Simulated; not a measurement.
# F-CC-F chair bilayer (AB) in a perpendicular field

What dipole does a perpendicular field induce in the F-CC-F chair bilayer (AB), and does the gap follow? A positive field points along +c.

Main program and level: unnamed code; plane-wave DFT, PBE-D3(BJ), built-in PAW, in the first sound run; inputs show where later runs differ.

## 1. The structure

The cell holds 8 atoms: 4 F and 4 C. Cell: a = 2.508 Å, b = 2.508 Å, c = 27.033 Å, α = 90.0°, β = 90.0°, γ = 120.0°. Regions: layer 1: F-CC-F chair, 4 atoms (2 F and 2 C); layer 2: F-CC-F chair, 4 atoms (2 F and 2 C). Vacuum lies along c.

## 2. Relaxation

The starting cell is a guess, so the in-plane lattice and the atoms are relaxed first, with the slab cut off from its images along the normal. The program lengthens the vector along the normal by itself, so c and the volume that it reports differ from the typed ones.

input.yaml

```yaml
crystal:
  lattice:
    - [2.508, 0.0, 0.0]
    - [-1.254, 2.1719917127, 0.0]
    - [0.0, 0.0, 27.0333333333]
  atoms:
    - { symbol: F, position: [0.6666666667, 0.3333333333, 0.3329223181] }
    - { symbol: C, position: [0.6666666667, 0.3333333333, 0.3821208385] }
    - { symbol: C, position: [0.3333333333, 0.6666666667, 0.4008631319] }
    - { symbol: F, position: [0.3333333333, 0.6666666667, 0.4500616523] }
    - { symbol: F, position: [0.0, 0.0, 0.5499383477] }
    - { symbol: C, position: [0.0, 0.0, 0.5991368681] }
    - { symbol: C, position: [0.6666666667, 0.3333333333, 0.6178791615] }
    - { symbol: F, position: [0.6666666667, 0.3333333333, 0.6670776819] }
  periodic: [true, true, false]
kpoints:
  mp_grid: { grid: [18, 18, 1] }
hamiltonian:
  xc: pbe
  dispersion: d3bj
scf:
  occupations: { method: fermi_dirac, width: 0.05 }
  convergence: { dr2_threshold: 1.0e-09 }
relax:
  f_tol: 0.004
  max_steps: 90
  cell: {}
output:
  write_potential: true
  write_density: true
  volumetric_format: npy
```

Command:

```sh
dft run input.yaml --threads 4 --pin off --max-ram 6144MiB --backend cpu --events-out ev --progress --plain --runs-dir out
```

Numbers of over 12 decimals in the logs are rounded to 6 here.

Output:

```text
Warning: crystal.periodic: the lattice vector that does not repeat stood 0.000° off the slab's normal, 27.033 Å along it as the deck builds it. The run solves the slab on a vector along the normal, 41.867 Å long, with every atom where it was (on the deck's vector they left 18.00 Å outside them, and the widest stretch free of ions among them is 2.70 Å). A fractional position that the run reports is one of the run's ce [...]
Warning: relax.cell: scf.convergence.dr2_threshold = 1e-9 eV is looser than the 2.20831122434e-10 eV advised for a relaxation that steers and ends on the stress (1e-10 eV for each atom of the cell: 8, times the square of relax.cell.stress_2d_tol = 0.05 N/m over 19.0 Å (the atoms' height at the walk's start and 5 Å past either face), 2.627e-2 GPa, over a crystal's default 0.05). What an SCF threshold leaves in a stress goes as its square root, and in the free energy as the threshold itself, and one threshold admits the most on a small cell: [figures from the program's tests cut] Set scf.convergence.dr2_threshold to 2.20831122434e-10 eV or tighter. [rest of the remark cut]
crystal.periodic: the lattice vector that does not repeat stood 0.000° off the slab's normal, 27.033 Å along it as the deck builds it. The run solves the slab on a vector along the normal, 41.867 Å long, with every atom where it was (on the deck's vector they left 18.00 Å outside them, and the widest stretch free of ions among them is 2.70 Å). A fractional position that the run reports is one of the run's cell, which [...]
Engine: dft, aarch64-unknown-linux-gnu
Pseudopotentials: kind: paw
Pseudopotential: F, paw, valence charge 7, recommended cutoff 420 eV (normal), F.paw
Pseudopotential: C, paw, valence charge 4, recommended cutoff 420 eV (normal), C.paw
Functional definition: PBE
  parameter kappa = 0.804
  parameter beta = 0.066725
  exchange = pbe_x(kappa = kappa, mu = beta*pi^2/3)
  correlation = pbe_c(beta = beta)
Crystal: 8 atoms, lattice volume = 228.063 Å³
Basis set: ecut = 420 eV, 4453 PW (Γ), exchange–correlation on 36×36×576 points (8 copies of the dense FFT grid, shifted against one another)
Bands: 30, of which v1, the nominal top of the filled ones, is band 22 counted from 1 (21 counted from 0)
Symmetry: 12 space group operations
Space group: P-3m1 (ITA 164), of the structure as read, at distance tolerance 6.1e-5 Å
k-points: 37 of 324
Non-local potential: F, projectors of the file, l = 0: 2, l = 1: 2, l = 2: 1
Non-local potential: C, projectors of the file, l = 0: 2, l = 1: 2, l = 2: 1
PAW form: soft (Blöchl's): semilocal exchange-correlation on the pseudo side does not see the compensation charge
PAW one-centre angular grid: F, 110 points (default); XC on 64 Gauss nodes
PAW one-centre angular grid: C, 110 points (default); XC on 64 Gauss nodes
Initial density: superposition of atomic densities (neutral atoms: chi_scale 0, normalization atom), corrected by the library's trained network
Initial wavefunctions: pseudopotential atomic-orbital guess
Functional: x = pbe(κ = 0.804, μ = 0.219515), c = pbe(β = 0.066725)
SCF iter   1: F=—  HF=-4232.879563 eV  |F-HF|=—  |Δ(HF+E_count)|=         —  Δρ=5.02e-3  dr2=2.27e-2  ethr=1.77e-3  ⟨swp⟩=12.1  Hψ=8489  notcnv=0  defer=35
preconditioner: auto → Resta (q_TF=auto, 2.074 Å⁻¹)  ε∞=1.7  [insulator: Δε(μ)=3.166 eV  Ē_g=19.360 eV  σ=0.050 eV  W_gap=1.00  n_scr=26 (ndim 8)  ℏωp=16.3 eV  f_vac=0.721  D(μ)=0.00/eV (n_scr^D=0)  ε∞_Penn≈1.7  vacuum switching on, ρ_ref=2.7e-2 e/Å³]
SCF iter   2: F=—  HF=-4232.877829 eV  |F-HF|=—  |Δ(HF+E_count)|=   1.73e-3  Δρ=2.39e-3  dr2=5.08e-3  ethr=5.16e-5  ⟨swp⟩=4.1  Hψ=3078  notcnv=0  defer=103
SCF iter   3: F=—  HF=-4232.878476 eV  |F-HF|=—  |Δ(HF+E_count)|=   6.47e-4  Δρ=8.76e-4  dr2=1.10e-3  ethr=1.15e-5  ⟨swp⟩=3.1  Hψ=2270  notcnv=0  defer=103
SCF iter   4: F=—  HF=-4232.878851 eV  |F-HF|=—  |Δ(HF+E_count)|=   3.75e-4  Δρ=1.01e-4  dr2=1.27e-5  ethr=2.51e-6  ⟨swp⟩=4.1  Hψ=2556  notcnv=0  defer=103
SCF iter   5: F=—  HF=-4232.878971 eV  |F-HF|=—  |Δ(HF+E_count)|=   1.20e-4  Δρ=3.10e-5  dr2=1.59e-6  ethr=2.89e-8  ⟨swp⟩=3.5  Hψ=2806  notcnv=0  defer=103
SCF iter   6: F=—  HF=-4232.879003 eV  |F-HF|=—  |Δ(HF+E_count)|=   3.25e-5  Δρ=1.17e-5  dr2=1.92e-7  ethr=3.60e-9  ⟨swp⟩=2.6  Hψ=2123  notcnv=0  defer=103
SCF iter   7: F=—  HF=-4232.879003 eV  |F-HF|=—  |Δ(HF+E_count)|=   2.29e-7  Δρ=5.79e-6  dr2=6.26e-8  ethr=4.36e-10  ⟨swp⟩=3.1  Hψ=2246  notcnv=0  defer=104
SCF iter   8: F=—  HF=-4232.879003 eV  |F-HF|=—  |Δ(HF+E_count)|=   2.52e-9  Δρ=1.54e-6  dr2=7.02e-9  ethr=1.42e-10  ⟨swp⟩=3.3  Hψ=2284  notcnv=0  defer=104
SCF iter   9: F=-4232.879003 eV  HF=-4232.879003 eV  |F-HF|=4.57e-10  |Δ(HF+E_count)|=   1.03e-9  Δρ=4.64e-7  dr2=1.76e-10  ethr=2.27e-12  ⟨swp⟩=11.4  Hψ=8180  notcnv=0
SCF 1 converged in 9 iterations: F = -4232.879003 eV  dr2 = 1.76e-10
  greatest PAW one-centre occupation: 0.935 electrons in one spin orbital (limit 2), on the F atom at site 4 (counted from 0), in its partial waves of l = 0
relax step   1: F+E_penalty+E_count = -4232.87900322 eV  Δ(F+E_penalty+E_count) = +0.000e0 eV  max|allowed force component| = 1.754e0 eV/Å  Δτ_max = 0.0000 Å  P = +22.244 N/m  Ω = 228.063 Å³  fix = [c, alpha, beta]  reactions: c +0.000 N/m  (9 SCF iters, accepted)
Crystal: 8 atoms, lattice volume = 238.370 Å³
Basis set: ecut = 420 eV, 4777 PW (Γ), exchange–correlation on 36×36×576 points (8 copies of the dense FFT grid, shifted against one another)
Initial density: handed on by an earlier stage of this run
Initial wavefunctions: those handed on with the density
iter 1 solved again at ethr=1.94e-4 eV; its pass at ethr=3.10e-3 eV (dr2=8.52e-2 eV) is discarded
SCF iter   1: F=—  HF=-4233.193772 eV  |F-HF|=—  |Δ(HF+E_count)|=         —  Δρ=7.29e-3  dr2=8.58e-2  ethr=1.94e-4  ⟨swp⟩=3.9  Hψ=8226  notcnv=0  defer=5
preconditioner: auto → Resta (q_TF=auto, 2.059 Å⁻¹)  ε∞=1.7  [insulator: Δε(μ)=3.068 eV  Ē_g=18.861 eV  σ=0.050 eV  W_gap=1.00  n_scr=26 (ndim 8)  ℏωp=16.0 eV  f_vac=0.724  D(μ)=0.00/eV (n_scr^D=0)  ε∞_Penn≈1.7  vacuum switching on, ρ_ref=2.6e-2 e/Å³]
SCF iter   2: F=—  HF=-4233.170343 eV  |F-HF|=—  |Δ(HF+E_count)|=   2.34e-2  Δρ=3.18e-3  dr2=9.87e-3  ethr=1.94e-4  ⟨swp⟩=4.0  Hψ=2258  notcnv=0  defer=11
SCF iter   3: F=—  HF=-4233.169769 eV  |F-HF|=—  |Δ(HF+E_count)|=   5.74e-4  Δρ=1.23e-3  dr2=1.65e-3  ethr=2.24e-5  ⟨swp⟩=2.9  Hψ=2628  notcnv=0  defer=12
SCF iter   4: F=—  HF=-4233.169554 eV  |F-HF|=—  |Δ(HF+E_count)|=   2.14e-4  Δρ=3.72e-4  dr2=1.54e-4  ethr=3.75e-6  ⟨swp⟩=3.0  Hψ=2223  notcnv=0  defer=14
[...]
relax step   6: F+E_penalty+E_count = -4233.21334826 eV  Δ(F+E_penalty+E_count) = -1.232e-4 eV  max|allowed force component| = 3.871e-3 eV/Å  Δτ_max = 0.0002 Å  P = +0.013 N/m  Ω = 242.964 Å³  energy of the carried Pulay correction = -3.335e-2 eV  fix = [c, alpha, beta]  reactions: c +0.000 N/m  (5 SCF iters, accepted)
relax step   7: F+E_penalty+E_count = -4233.26615678 eV  Δ(F+E_penalty+E_count) = -5.281e-2 eV  max|allowed force component| = 9.953e-3 eV/Å  Δτ_max = 0.0000 Å  P = +1.913 N/m  Ω = 242.964 Å³  fix = [c, alpha, beta]  reactions: c +0.000 N/m  stress off target by 1.91e0 N/m on what of the cell is left free  SCF on the basis re-selected at this cell (its energy is not comparable with the rows above)  (7 SCF iters)
relax step   8: F+E_penalty+E_count = -4233.26522222 eV  Δ(F+E_penalty+E_count) = +9.346e-4 eV  max|allowed force component| = 4.180e-4 eV/Å  Δτ_max = 0.0016 Å  P = +0.223 N/m  Ω = 244.449 Å³  energy of the carried Pulay correction = -3.290e-3 eV  fix = [c, alpha, beta]  reactions: c +0.000 N/m  (8 SCF iters, accepted)
relax step   9: F+E_penalty+E_count = -4233.26480079 eV  Δ(F+E_penalty+E_count) = +4.214e-4 eV  max|allowed force component| = 2.017e-4 eV/Å  Δτ_max = 0.0005 Å  P = +0.001 N/m  Ω = 244.648 Å³  energy of the carried Pulay correction = -3.745e-3 eV  fix = [c, alpha, beta]  reactions: c +0.000 N/m  (6 SCF iters, accepted)
relax step  10: F+E_penalty+E_count = -4233.26868231 eV  Δ(F+E_penalty+E_count) = -3.882e-3 eV  max|allowed force component| = 4.849e-4 eV/Å  Δτ_max = 0.0000 Å  P = +0.054 N/m  Ω = 244.648 Å³  fix = [c, alpha, beta]  reactions: c +0.000 N/m  stress off target by 5.40e-2 N/m on what of the cell is left free  SCF on the basis re-selected at this cell (its energy is not comparable with the rows above)  (5 SCF iters)
relax step  11: F+E_penalty+E_count = -4233.26858087 eV  Δ(F+E_penalty+E_count) = +1.014e-4 eV  max|allowed force component| = 4.286e-5 eV/Å  Δτ_max = 0.0002 Å  P = +0.000 N/m  Ω = 244.697 Å³  energy of the carried Pulay correction = -1.034e-4 eV  fix = [c, alpha, beta]  reactions: c +0.000 N/m  (6 SCF iters, accepted)
iter 1 solved again at ethr=2.18e-7 eV; its pass at ethr=3.10e-3 eV (dr2=9.60e-5 eV) is discarded
SCF iter   1: F=—  HF=-4233.268538 eV  |F-HF|=—  |Δ(HF+E_count)|=         —  Δρ=2.73e-6  dr2=2.90e-9  ethr=2.18e-7  ⟨swp⟩=5.7  Hψ=13075  notcnv=0
eigensolver tolerance schedule: the retry pair's looser diagonalisation over-reported the residual by 33137.81 of it (diagonalisation noise at an unbounded share of the residual, at the tolerance the schedule requests for it); recorded, not acted on — ethr = c·dr2/N_el stays at c = 1.0e-1
preconditioner: auto → Resta (q_TF=auto, 2.050 Å⁻¹)  ε∞=1.7  [insulator: Δε(μ)=3.089 eV  Ē_g=18.432 eV  σ=0.050 eV  W_gap=1.00  n_scr=26 (ndim 8)  ℏωp=15.7 eV  f_vac=0.722  D(μ)=0.00/eV (n_scr^D=0)  ε∞_Penn≈1.7  vacuum switching on, ρ_ref=2.5e-2 e/Å³]
SCF iter   2: F=—  HF=-4233.268726 eV  |F-HF|=—  |Δ(HF+E_count)|=   1.87e-4  Δρ=1.13e-6  dr2=6.73e-10  ethr=2.27e-12  ⟨swp⟩=17.8  Hψ=13430  notcnv=0
SCF iter   3: F=-4233.268726 eV  HF=-4233.268726 eV  |F-HF|=2.55e-10  |Δ(HF+E_count)|=  7.84e-10  Δρ=5.58e-7  dr2=1.45e-10  ethr=1.53e-12  ⟨swp⟩=7.3  Hψ=7415  notcnv=0
SCF 12 converged in 3 iterations: F = -4233.268726 eV  dr2 = 1.45e-10
relax step  12: F+E_penalty+E_count = -4233.26872571 eV  Δ(F+E_penalty+E_count) = -1.448e-4 eV  max|allowed force component| = 4.678e-5 eV/Å  Δτ_max = 0.0000 Å  P = +0.003 N/m  Ω = 244.697 Å³  fix = [c, alpha, beta]  reactions: c +0.000 N/m  stress off target by 2.67e-3 N/m on what of the cell is left free  SCF on the basis re-selected at this cell (its energy is not comparable with the rows above)  (3 SCF iters)
basis re-selected at this cell: Δ(F+E_penalty+E_count) = -1.448e-4 eV, ΔP = +0.002 N/m vs the last step (what re-selecting the basis moved, of the pressure what is left beyond the Pulay correction that the steps carried, after the strain that the cell walked since its last selection, with what the two solves' SCF thresholds leave and, on support functions, any second-order correction that the steps lacked; it is no m [...]
WARN: The output density's exchange-correlation potential varies sharply where the density is thin. Do not read a vacuum level from v_tot or v_xc, or from such a field of the output density. On a cell that repeats whose density bears no net charge and no dipole along the vacuum's axis use v_es (v_loc + v_h of the components); under efield.dipole_correction with no amplitude use v_es + v_field, which holds any externa [...]
SCF converged after 3 iterations
Free energy (F): -4233.268726 eV
Harris-Foulkes:  -4233.268726 eV  (|F-HF|=2.55e-10)
Internal energy: -4233.268726 eV  (E = F + TS)
E sigma→0 (E₀):  -4233.268726 eV
Fermi energy:    -6.105049 eV
--- Per-component energies (eV) ---
  E_band       = -764.584284
  E_kinetic    = 1183.140217
  E_local      = -203837.876363  (includes V_loc(G=0)·N_el)
  E_nonlocal   = 399.048092
  E_hartree    = 101211.769912
  E_xc         = -508.206393
  E_vxc        = -643.417998  (∫ρ·V_xc dr)
  E_paw        = -1197.472663  (= ΣΔE_a)
  E_vpaw       = -289.025401  (= ΣTr[D̂ρ^β])
  E_aug_tail   = 0.008268  (compensation charges beyond the density's cutoff)
  E_ewald      = 98516.965320
  E_disp       = -0.645116  (pairwise vdW)
  E_smearing   = -0.000000  (= −TS)
  E_closure    = -0.000000  (closes the sum)
  Σ components = -4233.268726   (vs F -4233.268726, Δ=0.00e0)
--- Forces (eV/Å), atoms counted from 1 ---
  atom   1  F     -0.00000000     0.00000000     0.00001509
  atom   2  C      0.00000000    -0.00000000    -0.00003992
  atom   3  C      0.00000000     0.00000000     0.00004678
  atom   4  F      0.00000000    -0.00000000    -0.00004635
  atom   5  F     -0.00000000     0.00000000     0.00004635
  atom   6  C      0.00000000    -0.00000000    -0.00004678
  atom   7  C      0.00000000     0.00000000     0.00003992
  atom   8  F      0.00000000    -0.00000000    -0.00001509
  max |Σ_I F_I| component: 2.31e-18 eV/Å
--- 2D stress c σ (N/m, compression-positive) ---
        0.002671       0.000000      -0.000000
        0.000000       0.002671       0.000000
       -0.000000       0.000000       0.000000
  P = ½ c Tr σ = 0.0027 N/m
--- Band table (eV; the first three rows and the last of 37) ---
  k-point 0: bands = [... 18 lower, -7.6995, -7.6995, -7.6920, -7.6920, -4.6027, -4.3321, -0.2919, -0.2919, ... 4 higher]
  k-point 1: bands = [... 18 lower, -7.9194, -7.9122, -7.7772, -7.7692, -4.4243, -4.1518, -0.2772, -0.2691, ... 4 higher]
  k-point 2: bands = [... 18 lower, -8.4583, -8.4522, -7.9772, -7.9676, -4.0067, -3.7416, -0.2248 (-0.2249°), -0.1939 (-0.1939°), ... 4 higher]
  k-point 36: bands = [... 18 lower, -11.3653, -11.3096, -10.6965, -10.6965, 1.2516, 1.2563, 1.2563, 1.2633, ... 4 higher]
  ° read free of the cell's end (the report's vacuum.weakly_bound_levels)
--- Relaxed structure (9 steps of the walk, 9 accepted, 3 SCFs on fresh bases) ---
  F+E_penalty+E_count = -4233.26872571 eV   max|allowed force component| = 4.678e-5 eV/Å   (the final SCF, on the basis selected at the relaxed cell)
  cell:  # Å, volume = 244.6967 Å³
    - [2.597853, 0, 0]
    - [-1.298926, 2.249807, 0]
    - [0, 0, 41.866667]
  atoms:
    - { symbol: F, position: [0.666667, 0.333333, 0.213282] }
    - { symbol: C, position: [0.666667, 0.333333, 0.246040] }
    - { symbol: C, position: [0.333333, 0.666667, 0.257795] }
    - { symbol: F, position: [0.333333, 0.666667, 0.290545] }
    - { symbol: F, position: [2.312964634097203e-18, 1.387778780943007e-17, 0.355155] }
    - { symbol: C, position: [2.3129646340972315e-18, 1.3877787809430075e-17, 0.387906] }
    - { symbol: C, position: [0.666667, 0.333333, 0.399661] }
    - { symbol: F, position: [0.666667, 0.333333, 0.432418] }
```

It took 3.5 min on 4 threads of Arm Neoverse N1, shared host; peak memory 0.68 GiB; 7 min of CPU time.

Step by step:

```tsv
step	energy less that of the first step (eV)	largest force component (eV/Å)	volume (Å³)
1	0.0000	1.7545	228.06
2	-0.2907	0.8336	238.37
3	-0.3343	0.1583	242.29
4	-0.3335	0.0245	243.28
5	-0.3342	0.0107	243.02
6	-0.3343	0.0039	242.96
7*	-0.3872	0.0100	242.96
8	-0.3862	0.0004	244.45
9	-0.3858	0.0002	244.65
10*	-0.3897	0.0005	244.65
11	-0.3896	0.0000	244.70
12*	-0.3897	0.0000	244.70
```

Relaxation steps marked * repeat the geometry before them on a plane-wave basis chosen anew for their cell, so energy and pressure can jump there.

The run keeps the 12 symmetry operations that it works with, so distortions that break them were not tested.

```tsv
cell as run	before	after	change
a (Å)	2.508	2.598	+3.6 %
b (Å)	2.508	2.598	+3.6 %
```

The atoms that moved most (Å, along periodic axes as changes of fractional coordinates times the final cell, across vacuum about the mean position):

```tsv
atom	dx	dy	dz	length
F8	0.000	0.000	0.071	0.071
F1	0.000	0.000	-0.071	0.071
C6	0.000	0.000	0.044	0.044
C3	0.000	0.000	-0.044	0.044
C2	0.000	0.000	-0.029	0.029
C7	0.000	0.000	0.029	0.029
```

This step gave:

```
gap on the k-mesh : 3.089 eV
```

The lattice constant a goes from 2.508 to 2.598 Å.

[end of part 1 of 4]

[Logs are printed without paths, hosts, clocks, repeated set-up lines and the standing remarks that a program may print on its own settings, such as how far it seeks lower states.]

[Hosts, paths, dates, database ids (printed as entryN), source tags and the programs' standing remarks are cut or masked in the printed files.]

[Maps of the electrostatic potential energy from the program leave out the sawtooth potential of an applied field or a dipole correction, so their vacuum need not be flat; planar profiles and work functions include it.]
